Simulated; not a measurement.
Entries from a set of simulations; values are calculated unless marked as measured.

## F-SiC-H chair monolayer in a perpendicular field

The cell holds 4 atoms: 1 H, 1 C, 1 Si and 1 F. Cell: a = 3.116 Å, b = 3.116 Å, c = 21.266 Å, α = 90.0°, β = 90.0°, γ = 120.0°. Vacuum lies along c.

```
method                                     : plane-wave DFT, PBE-D3(BJ), built-in PAW (set soft_1); PAW set soft_1 (and 1 further level or step)
program                                    : unnamed code
settings of one run                        : cutoff 420 eV, 18×18×1 k-mesh, smearing width 0.02585 eV, 1 layers, stack F-SiC-H chair monolayer, PAW set soft 1
cost                                       : 4 runs, 52 s in all on 2 threads of Arm Neoverse V2, shared host (the runs of this entry)
notes                                      : The program’s warnings: xc potential rough in thin density. Semilocal functionals give gaps that are too small, and excitons are not included.
gap without field                          : 3.50 eV
ionisation energy, upper face              : 8.60 eV
electron affinity, upper face              : 5.11 eV
step between the vacuum levels             : 4.29 eV
equivalent conductor thickness, atoms held : 3.23 Å
```

The induced dipole equals that of a perfect conductor 3.23 Å thick, while the outer atoms lie 3.27 Å apart; an out-of-plane ε follows only once a thickness t is chosen, by 1 − 1/ε = 3.23 Å / t. The two faces differ: the vacuum level above lies 4.29 eV higher than the one below.

## Cl-GeGe-Cl chair monolayer in a perpendicular field

The cell holds 4 atoms: 2 Cl and 2 Ge. Its edges and angles: a = 4.148 Å, b = 4.148 Å, c = 23.051 Å, α = 90.0°, β = 90.0°, γ = 120.0°. Vacuum lies along c.

```xyz
4
Lattice="4.1480 0.0000 0.0000 -2.0740 3.5923 0.0000 0.0000 0.0000 23.0512" Properties=species:S:1:pos:R:3
Cl    2.0740    1.1974    9.0000
Ge    2.0740    1.1974   11.1794
Ge    0.0000    2.3949   11.8718
Cl    0.0000    2.3949   14.0512
```

```
method                                     : plane-wave DFT, PBE-D3(BJ), built-in PAW (set soft_1); PAW set soft_1 (and 1 further level or step)
program                                    : unnamed code
settings of one run                        : cutoff 420 eV, 12×12×1 k-mesh, smearing width 0.02585 eV, 1 layers, stack Cl-GeGe-Cl chair monolayer, PAW set soft 1
cost                                       : 4 runs, 1.7 min in all on 2 threads of Arm Neoverse V2, shared host (the runs of this entry)
notes                                      : The program’s warnings: xc potential rough in thin density. Semilocal functionals give gaps that are too small, and excitons are not included. Spin-orbit coupling is left out.
gap without field                          : 0.163 eV
ionisation energy, upper face              : 6.17 eV
electron affinity, upper face              : 6.01 eV
equivalent conductor thickness, atoms held : 5.73 Å
```

The induced dipole equals that of a perfect conductor 5.73 Å thick, while the outer atoms lie 5.05 Å apart; an out-of-plane ε follows only once a thickness t is chosen, by 1 − 1/ε = 5.73 Å / t. The gap stays within 0.01 eV of 0.16 eV over the fields run, up to 0.1 V/Å in size.

## Y2C(OH)2 MXene monolayer in a perpendicular field

The cell holds 7 atoms: 2 H, 2 O, 2 Y and 1 C. Cell: a = 3.565 Å, b = 3.565 Å, c = 25.280 Å, α = 90.0°, β = 90.0°, γ = 120.0°. Vacuum lies along c.

```xyz
7
Lattice="3.5652 0.0000 0.0000 -1.7826 3.0876 0.0000 0.0000 0.0000 25.2801" Properties=species:S:1:pos:R:3
H     0.0000    2.0584    9.0000
O     0.0000    2.0584    9.9686
Y     1.7826    1.0292   11.2679
C     0.0000    0.0000   12.6400
Y     0.0000    2.0584   14.0122
O     1.7826    1.0292   15.3115
H     1.7826    1.0292   16.2801
```

```
method                                     : plane-wave DFT, PBE-D3(BJ), built-in PAW (set soft_1); PAW set soft_1 (and 1 further level or step)
program                                    : unnamed code
settings of one run                        : cutoff 420 eV, 18×18×1 k-mesh, smearing width 0.02585 eV, 1 layers, stack Y2C(OH)2 MXene monolayer, PAW set soft 1
cost                                       : 4 runs, 3.4 min in all on 2 threads of Arm Neoverse V2, shared host (the runs of this entry)
notes                                      : The program’s warnings: vacuum below Fermi and xc potential rough in thin density. Semilocal functionals give gaps that are too small, and excitons are not included. Spin-orbit coupling is left out. The MXene’s terminations sit over the metal atoms of its far layer; the site over carbon or nitrogen, which some compounds prefer, was not run.
gap without field                          : 0.463 eV
ionisation energy, upper face              : 1.64 eV
electron affinity, upper face              : 1.18 eV
equivalent conductor thickness, atoms held : 7.64 Å
```

The induced dipole equals that of a perfect conductor 7.64 Å thick, while the outer atoms lie 7.28 Å apart; an out-of-plane ε follows only once a thickness t is chosen, by 1 − 1/ε = 7.64 Å / t. The gap goes from 0.46 eV to 0.33 eV at -0.1 V/Å.

[Logs are printed without paths, hosts, clocks, repeated set-up lines and the standing remarks that a program may print on its own settings, such as how far it seeks lower states.]

[Hosts, paths, dates, database ids (printed as entryN), source tags and the programs' standing remarks are cut or masked in the printed files.]

[Maps of the electrostatic potential energy from the program leave out the sawtooth potential of an applied field or a dipole correction, so their vacuum need not be flat; planar profiles and work functions include it.]
